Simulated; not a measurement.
# Pd(111) / 3.5 Å vacuum / Tc(0001): current against voltage, part 2 of 2

Aim: the current through Pd(111) / 3.5 Å vacuum / Tc(0001) against voltage, with the density solved under bias.

unnamed code; plane-wave DFT, PBE, PAW files; density and current solved under bias between two reservoirs (Landauer), atoms on ideal sites; PAW set dft+soft_1.

So far: Starting point; The bias sweep.

**2. The bias sweep (continued)**

Electrostatic potential energy in the ca plane at fractional y = 0.667, with atoms of Pd and Tc within 0.2 Å of it. With pseudopotentials it is smooth inside the atoms' cores, unlike the true potential.

Ten even steps from '0' (-94 eV) to '9' (20 eV), each cell a mean:
```
99987789997789999999999999999998778999999998
99987789998789999999999999999998778999999998
89998899998899998789999998778999888998778999
79999999999999986568999996325899999997325899
58999999999999974246999984002799999984002799
58999999999999974246999984002799999984002799
68999999999999986557999986215899999986225899
89998899998899998789999998778999889998778999
```
Columns run along c (16.0 Å, from fractional 0.36 to 0.61 of the cell; values clipped at the 3rd and 97th percentile), rows up along a (2.8 Å). Atoms in or near the plane, at fractional coordinates: Pd at (0.46, 0.33), Tc at (0.52, 0.33), Tc at (0.58, 0.33).

Valence density in the ca plane at fractional y = 0.667, with atoms of Pd and Tc within 0.2 Å of it. It is the smooth field of the valence electrons, not physical close to the nuclei.

Ten steps, logarithmic in the rise over the least value, from '0' (0 e/Å³) to '9' (14 e/Å³), each cell a mean:
```
11235542235542112221000011222223454222222223
21235542234542112221000011222223554222222223
32224432123432124542100013443223443223443223
63222221112221247874200025776322222235776322
84211111011111369996200137887522222247887522
84211111011111369996200137887522222247887522
63212211112221257875200025776422222235776422
32123332123432124542100013554222333223554222
```
Columns run along c (16.0 Å, from fractional 0.36 to 0.61 of the cell), rows up along a (2.8 Å). Atoms in or near the plane, at fractional coordinates: Pd at (0.46, 0.33), Tc at (0.52, 0.33), Tc at (0.58, 0.33).

The biased cycles converged, and the potential of a lead differs from one period to the next by at most 87 meV, more than the few hundredths of an eV wanted.

By hand: at 1 V the transmission averages 0.320 per spin between −V/2 and V/2, so I ≈ G0 T V = 7.748×10⁻⁵ S × 0.320 × 1 V = 2.5e-5 A, against 2.5e-5 A from the program's sum.

**3. Slope of the curve**

This step: plane-wave DFT, PBE, PAW files; density and current solved under bias between two reservoirs (Landauer), differences of the sweep; PAW set dft+soft_1.

dI/dV by differences against bias:

```csv
bias (V),dI/dV by differences (G0 a cell)
-0.750,0.229
-0.250,0.176
0.250,0.319
0.750,0.317
```

Rectification, by row:

```
|V| (V)  I(+V) / |I(-V)|
    0.5            1.814
      1            1.573
```

**4. The same junction, with changed settings**

A repeat with other settings, which the program refuses.

This step: plane-wave DFT, PBE, PAW files; density and current solved under bias between two reservoirs (Landauer), atoms on ideal sites; changed: output.current_voltage.temperature = 150.0, output.current_voltage.bias = [0.1, -1.5, -2].

input.yaml

```yaml
crystal:
  lattice:
    - [2.7505039575, 0.0, 0.0]
    - [-1.3752519787, 2.3820063004, 0.0]
    - [0.0, 0.0, 63.9623717846]
  atoms:
    - { symbol: Pd, position: [0.0, 0.0, 0.1094393439] }
    - { symbol: Pd, position: [0.3333333333, 0.6666666667, 0.1445502538] }
    - { symbol: Pd, position: [0.6666666667, 0.3333333333, 0.1796611638] }
    - { symbol: Pd, position: [0.0, 0.0, 0.2147720738] }
    - { symbol: Pd, position: [0.3333333333, 0.6666666667, 0.2498829837] }
    - { symbol: Pd, position: [0.6666666667, 0.3333333333, 0.2849938937] }
    - { symbol: Pd, position: [0.0, 0.0, 0.3201048037] }
    - { symbol: Pd, position: [0.3333333333, 0.6666666667, 0.3552157136] }
    - { symbol: Pd, position: [0.6666666667, 0.3333333333, 0.3903266236] }
    - { symbol: Pd, position: [0.0, 0.0, 0.4254375336] }
    - { symbol: Pd, position: [0.3333333333, 0.6666666667, 0.4605484435] }
    - { symbol: Tc, position: [0.3333333333, 0.6666666667, 0.5152681155] }
    - { symbol: Tc, position: [0.6666666667, 0.3333333333, 0.5493856192] }
    - { symbol: Tc, position: [0.3333333333, 0.6666666667, 0.5835031229] }
    - { symbol: Tc, position: [0.6666666667, 0.3333333333, 0.6176206266] }
    - { symbol: Tc, position: [0.3333333333, 0.6666666667, 0.6517381303] }
    - { symbol: Tc, position: [0.6666666667, 0.3333333333, 0.685855634] }
    - { symbol: Tc, position: [0.3333333333, 0.6666666667, 0.7199731377] }
    - { symbol: Tc, position: [0.6666666667, 0.3333333333, 0.7540906414] }
    - { symbol: Tc, position: [0.3333333333, 0.6666666667, 0.788208145] }
    - { symbol: Tc, position: [0.6666666667, 0.3333333333, 0.8223256487] }
    - { symbol: Tc, position: [0.3333333333, 0.6666666667, 0.8564431524] }
    - { symbol: Tc, position: [0.6666666667, 0.3333333333, 0.8905606561] }
kpoints:
  mp_grid: { grid: [8, 8, 1] }
hamiltonian:
  xc: pbe
  pseudopotentials: { kind: paw, paw: { Pd: "soft_1/Pd.paw" } }
scf:
  occupations: { method: fermi_dirac, width: 0.1 }
  max_iter: 80
output:
  current_voltage:
    leads: [[4, 5], [16, 18]]
    bias: [0.1, -1.5, -2]
    kmesh: [18, 18]
    de: 0.036
    electrode_ends: [10, 11]
    temperature: 150.0
  write_potential: true
  write_density: true
  volumetric_format: npy
```

Command:

```console
> dft run input.yaml --threads 4 --pin off --max-ram 15360MiB --backend cpu --events-out ev --progress --plain --runs-dir out
```

Numbers of over 12 decimals in the logs are rounded to 6 here.

What it wrote:

```text
Error: inconsistent input (output.current_voltage.de, output.current_voltage.temperature): de is over the widest step at this temperature, 0.0193 eV: lower de, or raise temperature
```

Elapsed: 0.05 s, on 4 threads of Intel Xeon Platinum 8375C at 2.90GHz (Ice Lake), shared host; peak memory 0.085 GiB.

The input was rejected at the start.

The program's message: “Error: inconsistent input (output.current_voltage.de, output.current_voltage.temperature): de is over the widest step at this temperature, 0.0193 eV: lower de, or raise temperature”

**5. Outcome**

```json
{"conductance at 0 V": "3.2e14 S/m²", "current density at -1 V": "-2.39e14 A/m²", "current density at -0.5 V": "-1.04e14 A/m²", "current density at 0.5 V": "1.89e14 A/m²", "current density at 1 V": "3.76e14 A/m²", "voltage drop at 1 V": "0.798 V"}
```

In words: The junction passes 3.8e14 A/m² at 1 V and has a conductance of 3.2e14 S/m² at 0 V. With 0.27 G0 per surface cell the junction lies between tunnelling and contact. 79.8 % of the bias falls between the cuts in the two leads at 1 V, the rest at the reservoirs. From 0.5 to 1 V in size, I/V changes by a factor of 1.00 on the positive branch (near linear) and 1.1 on the negative one (near linear). At ±1 V the current is 1.6 times larger when the lower lead has the higher Fermi level, and the half mesh gives the same sense (1.7). The leads' potential fails to repeat by up to 87 meV, more than the few hundredths of an eV wanted. On every other k-point the current differs by up to 18 % (at -0.5 V), so the mesh isn't converged. Tc(0001) is stretched by 0.38 % in plane to fit Pd(111), at its own atomic volume.

[Logs are printed without paths, hosts, clocks, repeated set-up lines and the standing remarks that a program may print on its own settings, such as how far it seeks lower states.]

[Hosts, paths, dates, database ids (printed as entryN), source tags and the programs' standing remarks are cut or masked in the printed files.]
